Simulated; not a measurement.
# Y on Pt(100): change of the work function, part 3 of 4

How does Y on the hollow site change the work function of Pt(100) as the layer fills?

Plane-wave DFT, PBE, built-in PAW.

So far, work function, upper face (eV): step 2 (the clean slab) 5.66; step 3 (37 atoms, coverage 0.111 ML, cell 3x3) 3.33.

### 4. Adsorbate added, k-mesh 6×6×1, coverage 0.25 ML

System of this step: YPt16 (Y/Pt(100)). The cell holds 17 atoms: 16 Pt and 1 Y. Cell: a = 5.544 Å, b = 5.544 Å, c = 26.665 Å, α = 90.0°, β = 90.0°, γ = 90.0°. Vacuum lies along c.

Another coverage, to see how the dipoles act on each other as their distance changes.

input.yaml reads:

```yaml
crystal:
  lattice:
    - [5.5437171646, 0.0, 0.0]
    - [0.0, 5.5437171646, 0.0]
    - [0.0, 0.0, 26.6648872586]
  atoms:
    - { symbol: Pt, position: [0.25, 0.25, 0.3375225221] }
    - { symbol: Pt, position: [0.0, 0.0, 0.4110274269] }
    - { symbol: Pt, position: [0.25, 0.25, 0.4862221292] }
    - { symbol: Pt, position: [0.0, 0.0, 0.5602309036] }
    - { symbol: Pt, position: [0.25, 0.75, 0.3375225221] }
    - { symbol: Pt, position: [0.0, 0.5, 0.4110274269] }
    - { symbol: Pt, position: [0.25, 0.75, 0.4862221292] }
    - { symbol: Pt, position: [0.0, 0.5, 0.5602309036] }
    - { symbol: Pt, position: [0.75, 0.25, 0.3375225221] }
    - { symbol: Pt, position: [0.5, 0.0, 0.4110274269] }
    - { symbol: Pt, position: [0.75, 0.25, 0.4862221292] }
    - { symbol: Pt, position: [0.5, 0.0, 0.5602309036] }
    - { symbol: Pt, position: [0.75, 0.75, 0.3375225221] }
    - { symbol: Pt, position: [0.5, 0.5, 0.4110274269] }
    - { symbol: Pt, position: [0.75, 0.75, 0.4862221292] }
    - { symbol: Pt, position: [0.5, 0.5, 0.5602309036] }
    - { symbol: "Y", position: [0.25, 0.25, 0.6624774779] }
kpoints:
  mp_grid: { grid: [6, 6, 1] }
hamiltonian:
  xc: pbe
scf:
  occupations: { method: fermi_dirac, width: 0.1 }
  convergence: { dr2_threshold: 1.0e-08 }
efield:
  axis: 3
  dipole_correction: true
  ramp_position: 0.97
  ramp_width: 0.06
relax:
  f_tol: 0.02
  max_steps: 60
  constraints: [{ sites: [0, 1, 4, 5, 8, 9, 12, 13] }]
output:
  dos: { projected: true, e_range: [-8, 4] }
  write_potential: true
  write_density: true
  volumetric_format: npy
  elf: true
```

The run is started by

```bash
dft run input.yaml --threads 4 --pin off --max-ram 16384MiB --backend cpu --events-out ev --progress --plain --runs-dir out
```

Numbers of over 12 decimals in the logs are rounded to 6 here.

The program printed:

```text
[...]
Crystal: 17 atoms, lattice volume = 819.487 Å³
Basis set: ecut = 420 eV, 16037 PW (Γ), exchange–correlation on 80×80×360 points (8 copies of the dense FFT grid, shifted against one another)
Bands: 180, of which v1, the nominal top of the filled ones, is band 150 counted from 1 (149 counted from 0)
Symmetry: 8 space group operations
[...]
k-points: 10 of 36
[...]
SCF iter   1: F=—  HF=-204211.051692 eV  |F-HF|=—  |Δ(HF+E_count)|=         —  Δρ=9.89e-3  dr2=9.50e0  ethr=1.77e-3  p=0.419 e·Å  D=9.26e-2 V/Å  ΔV_dip=-2.47 eV  dr2_dipole=3.67e-1  V_vac-E_F(+/−)=2.68/5.14 eV  ⟨swp⟩=7.6  Hψ=7250  notcnv=0  defer=39
[...]
SCF iter  13: F=-204210.858735 eV  HF=-204210.858735 eV  |F-HF|=6.32e-9  |Δ(HF+E_count)|=   4.04e-8  Δρ=4.46e-7  dr2=3.58e-9  ethr=3.34e-12  p=0.450 e·Å  D=9.94e-2 V/Å  ΔV_dip=-2.65 eV  dr2_dipole=2.68e-10  V_vac-E_F(+/−)=3.01/5.66 eV  ⟨swp⟩=17.5  Hψ=12482  notcnv=0
SCF 1 converged in 13 iterations: F = -204210.858735 eV  dr2 = 3.58e-9
[...]
relax step   1: F+E_penalty+E_count = -204210.85873535 eV  Δ(F+E_penalty+E_count) = +0.000e0 eV  max|allowed force component| = 3.759e0 eV/Å  Δτ_max = 0.0000 Å  (13 SCF iters, accepted)
[...]
SCF iter  13: F=-204211.820376 eV  HF=-204211.820376 eV  |F-HF|=6.37e-9  |Δ(HF+E_count)|=   5.09e-9  Δρ=2.06e-7  dr2=8.50e-10  ethr=1.28e-12  p=0.496 e·Å  D=1.10e-1 V/Å  ΔV_dip=-2.92 eV  dr2_dipole=7.20e-11  V_vac-E_F(+/−)=2.74/5.66 eV  ⟨swp⟩=16.1  Hψ=12316  notcnv=0
SCF 2 converged in 13 iterations: F = -204211.820376 eV  dr2 = 8.50e-10
[...]
relax step   2: F+E_penalty+E_count = -204211.82037617 eV  Δ(F+E_penalty+E_count) = -9.616e-1 eV  max|allowed force component| = 3.835e0 eV/Å  Δτ_max = 0.1950 Å  (13 SCF iters, accepted)
SCF iter   1: F=—  HF=-204212.702467 eV  |F-HF|=—  |Δ(HF+E_count)|=         —  Δρ=4.03e-3  dr2=6.16e-1  ethr=2.23e-3  p=0.496 e·Å  D=1.10e-1 V/Å  ΔV_dip=-2.92 eV  dr2_dipole=6.82e-2  V_vac-E_F(+/−)=2.76/5.68 eV  ⟨swp⟩=4.0  Hψ=3600  notcnv=0  defer=69
[...]
SCF iter  11: F=-204212.655959 eV  HF=-204212.655959 eV  |F-HF|=1.32e-8  |Δ(HF+E_count)|=   1.01e-7  Δρ=4.12e-7  dr2=5.38e-9  ethr=3.34e-12  p=0.551 e·Å  D=1.22e-1 V/Å  ΔV_dip=-3.24 eV  dr2_dipole=1.12e-10  V_vac-E_F(+/−)=2.42/5.66 eV  ⟨swp⟩=15.2  Hψ=12917  notcnv=0
SCF 3 converged in 11 iterations: F = -204212.655959 eV  dr2 = 5.38e-9
relax step   3: F+E_penalty+E_count = -204212.65595887 eV  Δ(F+E_penalty+E_count) = -8.356e-1 eV  max|allowed force component| = 3.217e0 eV/Å  Δτ_max = 0.1958 Å  (11 SCF iters, accepted)
[...]
relax step   4: F+E_penalty+E_count = -204213.21364413 eV  Δ(F+E_penalty+E_count) = -5.577e-1 eV  max|allowed force component| = 1.698e0 eV/Å  Δτ_max = 0.1940 Å  (11 SCF iters, accepted)
[...]
relax step   5: F+E_penalty+E_count = -204213.39356308 eV  Δ(F+E_penalty+E_count) = -1.799e-1 eV  max|allowed force component| = 2.971e-1 eV/Å  Δτ_max = 0.1995 Å  (12 SCF iters, accepted)
[...]
relax step   6: F+E_penalty+E_count = -204213.42240599 eV  Δ(F+E_penalty+E_count) = -2.884e-2 eV  max|allowed force component| = 1.425e-1 eV/Å  Δτ_max = 0.0339 Å  (11 SCF iters, accepted)
[...]
relax step   7: F+E_penalty+E_count = -204213.42717475 eV  Δ(F+E_penalty+E_count) = -4.769e-3 eV  max|allowed force component| = 2.134e-2 eV/Å  Δτ_max = 0.0170 Å  (10 SCF iters, accepted)
[...]
relax step   8: F+E_penalty+E_count = -204213.42714879 eV  Δ(F+E_penalty+E_count) = +2.596e-5 eV  max|allowed force component| = 2.535e-2 eV/Å  Δτ_max = 0.0064 Å  (8 SCF iters, rejected (line search))
SCF iter   1: F=—  HF=-204213.428065 eV  |F-HF|=—  |Δ(HF+E_count)|=         —  Δρ=1.56e-4  dr2=4.62e-4  ethr=1.90e-6  p=0.611 e·Å  D=1.35e-1 V/Å  ΔV_dip=-3.60 eV  dr2_dipole=1.67e-4  V_vac-E_F(+/−)=2.06/5.66 eV  ⟨swp⟩=2.1  Hψ=2991  notcnv=0
[...]
SCF iter   7: F=-204213.427244 eV  HF=-204213.427244 eV  |F-HF|=1.09e-8  |Δ(HF+E_count)|=   3.46e-8  Δρ=4.86e-7  dr2=6.57e-9  ethr=3.34e-12  p=0.611 e·Å  D=1.35e-1 V/Å  ΔV_dip=-3.60 eV  dr2_dipole=5.12e-11  V_vac-E_F(+/−)=2.06/5.66 eV  ⟨swp⟩=10.0  Hψ=12630  notcnv=0
SCF 9 converged in 7 iterations: F = -204213.427244 eV  dr2 = 6.57e-9
[...]
relax step   9: F+E_penalty+E_count = -204213.42724386 eV  Δ(F+E_penalty+E_count) = -6.911e-5 eV  max|allowed force component| = 3.309e-4 eV/Å  Δτ_max = 0.0028 Å  (7 SCF iters, accepted)
[...]
SCF converged after 7 iterations
Free energy (F): -204213.427244 eV
[...]
Internal energy: -204212.606781 eV  (E = F + TS)
E sigma→0 (E₀):  -204213.017012 eV
Entropy (-TS):   -0.820463 eV (-48.263 meV/atom)
Fermi energy:    4.663162 eV
Dipole field:    D = 0.134956 V/Å  (p = 0.611183 e·Å, saw-weighted, corrected)
Work function:   Φ+ = 2.0651 eV   Φ− = 5.6637 eV
[...]
--- Forces (eV/Å), atoms counted from 1 ---
  atom   1  Pt    -0.00000000     0.00000000    -0.07182666
  atom   2  Pt     0.09226427     0.09226427     0.08475198
  atom   3  Pt    -0.00000000     0.00000000    -0.00024712
  atom   4  Pt    -0.00004506    -0.00004506    -0.00012070
  atom   5  Pt     0.00000000     0.00000000    -0.08368200
  atom   6  Pt     0.09226427    -0.09226427     0.08475198
  atom   7  Pt     0.00000000     0.00000000     0.00033094
  atom   8  Pt    -0.00004506     0.00004506    -0.00012070
  atom   9  Pt    -0.00000000     0.00000000    -0.08368200
  atom  10  Pt    -0.09226427     0.09226427     0.08475198
  atom  11  Pt    -0.00000000     0.00000000     0.00033094
  atom  12  Pt     0.00004506    -0.00004506    -0.00012070
  atom  13  Pt     0.00000000     0.00000000    -0.09986073
  atom  14  Pt    -0.09226427    -0.09226427     0.08475198
  atom  15  Pt     0.00000000     0.00000000     0.00015216
  atom  16  Pt     0.00004506     0.00004506    -0.00012070
  atom  17  Y     -0.00000000     0.00000000    -0.00008189
  max |Σ_I F_I| component: 4.12e-5 eV/Å
--- Band table (eV; the first three rows and the last of 10) ---
  k-point 0: bands = [... 146 lower, 4.8245, 4.8245, 5.2020, 5.2361, 5.3061, 5.4070, 5.5703, 5.5703, ... 26 higher]
  k-point 1: bands = [... 146 lower, 4.6580, 4.7288, 4.8377, 4.8879, 4.9051, 5.0901, 5.2169, 5.3557, ... 26 higher]
  k-point 2: bands = [... 146 lower, 4.5421, 4.5695, 4.6557, 4.6837, 4.7618, 4.9160, 4.9224, 4.9912, ... 26 higher]
  k-point 9: bands = [... 146 lower, 3.7362, 3.7362, 4.4339, 4.5825, 4.5825, 4.6484, 4.6646, 4.6969, ... 26 higher]
--- Relaxed structure (9 steps of the walk, 8 accepted, 0 SCFs on fresh bases) ---
  F+E_penalty+E_count = -204213.42724386 eV   max|allowed force component| = 3.309e-4 eV/Å
  atoms:
    - { symbol: Pt, position: [0.25, 0.25, 0.3375225221] }
    - { symbol: Pt, position: [0.0, 0.0, 0.4110274269] }
    - { symbol: Pt, position: [0.25, 0.25, 0.487979] }
    - { symbol: Pt, position: [-0.00542989, -0.00542989, 0.564021] }
    - { symbol: Pt, position: [0.25, 0.75, 0.3375225221] }
    - { symbol: Pt, position: [0.0, 0.5, 0.4110274269] }
    - { symbol: Pt, position: [0.25, 0.75, 0.486906] }
    - { symbol: Pt, position: [-0.00542989, 0.505430, 0.564021] }
    - { symbol: Pt, position: [0.75, 0.25, 0.3375225221] }
    - { symbol: Pt, position: [0.5, 0.0, 0.4110274269] }
    - { symbol: Pt, position: [0.75, 0.25, 0.486906] }
    - { symbol: Pt, position: [0.505430, -0.00542989, 0.564021] }
    - { symbol: Pt, position: [0.75, 0.75, 0.3375225221] }
    - { symbol: Pt, position: [0.5, 0.5, 0.4110274269] }
    - { symbol: Pt, position: [0.75, 0.75, 0.485350] }
    - { symbol: Pt, position: [0.505430, 0.505430, 0.564021] }
    - { symbol: Y, position: [0.25, 0.25, 0.632164] }
```

Run time: 7.4 min. Hardware: 4 threads of Arm Neoverse V1, shared host; peak memory 3.6 GiB; 29 min of CPU time.

Relaxation path:

| step | energy less that of the first step (eV) | largest force component (eV/Å) |
| --- | --- | --- |
| 1 | 0.0000 | 3.7587 |
| 2 | -0.9616 | 3.8350 |
| 3 | -1.7972 | 3.2170 |
| 4 | -2.3549 | 1.6979 |
| 5 | -2.5348 | 0.2971 |
| 6 | -2.5637 | 0.1425 |
| 7 | -2.5684 | 0.0213 |
| 8 | -2.5684 | 0.0253 |
| 9 | -2.5685 | 0.0003 |

Relaxation step 8 was tried and not accepted.

Forces are held to the 8 operations that the run works with; a distortion that breaks them can't arise in this run.

The atoms that moved most (Å):

| atom | dx | dy | dz | length |
| --- | --- | --- | --- | --- |
| Y17 | 0.000 | 0.000 | -0.808 | 0.808 |
| Pt16 | 0.030 | 0.030 | 0.101 | 0.110 |
| Pt12 | 0.030 | -0.030 | 0.101 | 0.110 |
| Pt8 | -0.030 | 0.030 | 0.101 | 0.110 |
| Pt4 | -0.030 | -0.030 | 0.101 | 0.110 |
| Pt3 | 0.000 | 0.000 | 0.047 | 0.047 |
| Pt15 | 0.000 | 0.000 | -0.023 | 0.023 |
| Pt11 | 0.000 | 0.000 | 0.018 | 0.018 |

The relaxed structure:

```xyz
17
Lattice="5.5437 0.0000 0.0000 0.0000 5.5437 0.0000 0.0000 0.0000 26.6649" Properties=species:S:1:pos:R:3
Pt    1.3859    1.3859    9.0000
Pt    0.0000    0.0000   10.9600
Pt    1.3859    1.3859   13.0119
Pt   -0.0301   -0.0301   15.0396
Pt    1.3859    4.1578    9.0000
Pt    0.0000    2.7719   10.9600
Pt    1.3859    4.1578   12.9833
Pt   -0.0301    2.8020   15.0396
Pt    4.1578    1.3859    9.0000
Pt    2.7719    0.0000   10.9600
Pt    4.1578    1.3859   12.9833
Pt    2.8020   -0.0301   15.0396
Pt    4.1578    4.1578    9.0000
Pt    2.7719    2.7719   10.9600
Pt    4.1578    4.1578   12.9418
Pt    2.8020    2.8020   15.0396
Y     1.3859    1.3859   16.8566
```

This step gave:

* energy at zero smearing: -204213.0170 eV
* work function, upper face: 2.065 eV
* work function, lower face: 5.664 eV
* dipole along the normal: 0.6112 e·Å
* step between the vacuum levels: -3.599 eV

The density of states has structure finer than the step of the table below, so its rows give means over 0.25 eV, whole bins alone (the curve runs from -8 to 1.98 eV). Peaks (eV: height): -4.570: 57.5, -3.310: 45.2, -3.130: 50.8, -3.010: 44.7, -2.830: 58.1, -2.200: 47.8, 0.000: 50.2.

The density of states by energy, zero at the Fermi level; means over each step:

energy (eV), density of states (states/eV a cell) and a bar:
```
    -7.75        1.3 
    -7.50        2.6 #
    -7.25        3.3 ##
    -7.00        3.7 ##
    -6.75        5.4 ###
    -6.50       11.2 ########
    -6.25        9.7 #######
    -6.00       18.4 ##############
    -5.75       22.0 #################
    -5.50       23.7 ##################
    -5.25       20.3 ###############
    -5.00       16.8 #############
    -4.75       16.2 ############
    -4.50       23.1 ##################
    -4.25       22.0 #################
    -4.00       26.5 ####################
    -3.75       22.2 #################
    -3.50       23.5 ##################
    -3.25       38.6 ##############################
    -3.00       34.7 ###########################
    -2.75       21.2 ################
    -2.50       22.2 #################
    -2.25       32.6 #########################
    -2.00       29.0 ######################
    -1.75       24.1 ##################
    -1.50       28.0 #####################
    -1.25       29.6 #######################
    -1.00       27.5 #####################
    -0.75       30.3 #######################
    -0.50       24.8 ###################
    -0.25       24.1 ##################
     0.00       28.7 ######################
     0.25       15.7 ############
     0.50        9.6 #######
     0.75        9.4 #######
     1.00        8.8 ######
     1.25        5.2 ###
     1.50        8.1 #####
     1.75        8.5 ######
```

Projected DOS per atom over height of the atomic layer and energy from the Fermi level. Layers: Pt4 Pt4 Pt4 Pt4 Y from below.

Ten even steps from '_' (0.01 states/eV) to '@' (2.87 states/eV), each cell a mean:
```
______..@@
________++
........++
::::::..::
****++--..
##++====..
##====**::
##--++**::
**--==**::
%%--==##::
++----**::
##%%**%%..
====++++__
==++++++__
------==__
--====--__
--**++--__
::++++::__
..--::..__
__....____
__________
__________
```
Columns: height of the atomic layer (Å) from 9 to 16.9 (not evenly spaced); rows upwards: energy from the Fermi level (eV) from -7.96 to 1.95.

Electrostatic potential energy in the ca plane at fractional y = 0.250, with atoms of Pt and Y within 0.2 Å of it. With pseudopotentials it is smooth inside the atoms' cores, unlike the true potential.

Ten even steps from '0' (-68 eV) to '9' (9 eV), each cell a mean:
```
99888999999998889999999999999999999999999999
98534799999985357999999999999999999999999999
96100489999851015899999999999999999999999999
84000389999840003899999999999999999999999999
96100489999851015899999999999999999999999999
98545799999985457999999999999999999999999999
99888999999998889999999999999999999999999999
99999999999999999999999988999999999999999999
99767899999997678999999866789999999999999999
97312689999973126999998532478999999999999999
85000389999840003899997311268999999999999999
85000389999850003899997311268999999999999999
97312699999973126999998533478999999999999999
99767899999997678999999866789999999999999999
99999999999999999999999998999999999999999999
```
Columns run along c (16.0 Å, from fractional 0.30 to 0.90 of the cell; values clipped at the 3rd and 97th percentile), rows up along a (5.5 Å). Atoms in or near the plane, at fractional coordinates: Pt at (0.34, 0.25), Pt at (0.49, 0.25), Pt at (0.34, 0.75), Pt at (0.49, 0.75), Y at (0.63, 0.25).

ELF in the ca plane at fractional y = 0.250, with atoms of Pt and Y within 0.2 Å of it. It is the smooth field of the valence electrons, not physical close to the nuclei.

Ten even steps from '0' (0.00) to '9' (0.83), each cell a mean:
```
23333222333223332223333310000000000000000000
33555332222235653222222221000000000000000000
35777632112357775322111111000000000000000000
46788642112368886321111110000000000000000000
35777632112357775322111111000000000000000000
33555332222235553222222221000000000000000000
23333222333223332223333310000011000000000000
23333223333223332223343211100011110000000000
23443322222223433222332357631011111000000000
34676532222246764322223799972001111100000000
36788642112357886321114987983001121100000000
36788642112357886321114987983001121100000000
34676432222246764322222799962001111100000000
23443322222223433222332357631011111000000000
23333223333223332223343211100011110000000000
```
Columns run along c (16.0 Å, from fractional 0.30 to 0.90 of the cell), rows up along a (5.5 Å). Atoms in or near the plane, at fractional coordinates: Pt at (0.34, 0.25), Pt at (0.49, 0.25), Pt at (0.34, 0.75), Pt at (0.49, 0.75), Y at (0.63, 0.25).

Valence density in the ca plane at fractional y = 0.250, with atoms of Pt and Y within 0.2 Å of it. It is the smooth field of the valence electrons, not physical close to the nuclei.

Ten steps, logarithmic in the rise over the least value, from '0' (0 e/Å³) to '9' (11 e/Å³), each cell a mean:
```
12343322222223432222222110000000000000000000
24676432222246764222221100000000000000000000
26899732112368986321111000000000000000000000
36999742112379997421111000000000000000000000
26898732212368986321111000000000000000000000
24676432222246764222221100000000000000000000
12333322222223432222222110000000000000000000
12233222332223332222222211100000000000000000
13455322222234553222222344310000000000000000
25788632222357885322223567631000000000000000
36999742112369997421124677742000000000000000
36999742112369997421124677742000000000000000
25788632222357875322223566531000000000000000
13455322222234543222222344310000000000000000
12233222332223332222222211100000000000000000
```
Columns run along c (16.0 Å, from fractional 0.30 to 0.90 of the cell), rows up along a (5.5 Å). Atoms in or near the plane, at fractional coordinates: Pt at (0.34, 0.25), Pt at (0.49, 0.25), Pt at (0.34, 0.75), Pt at (0.49, 0.75), Y at (0.63, 0.25).

The relaxation took 9 steps and lowered the energy by 2.6 eV; the largest force on the free atoms ends at 3.3e-4 eV/Å.

By hand: a sheet of dipoles makes a step −p/(ε₀A) in the electron's potential. With e/ε₀ = 180.95 V·Å, p = 0.6112 e·Å and A = 30.73 Å², that is −180.95 × (0.6112) / 30.73 = -3.599 eV, and the two vacuum levels of the run differ by -3.599 eV.

The covered face has 2.07 eV, -3.59 eV against the clean one; the bare back face has moved by +0.01 eV, a measure of how thin the slab is.

(Continued in part 4 of 4.)

[Logs are printed without paths, hosts, clocks, repeated set-up lines and the standing remarks that a program may print on its own settings, such as how far it seeks lower states.]

[Hosts, paths, dates, database ids (printed as entryN), source tags and the programs' standing remarks are cut or masked in the printed files.]

[Maps of the electrostatic potential energy from the program leave out the sawtooth potential of an applied field or a dipole correction, so their vacuum need not be flat; planar profiles and work functions include it.]
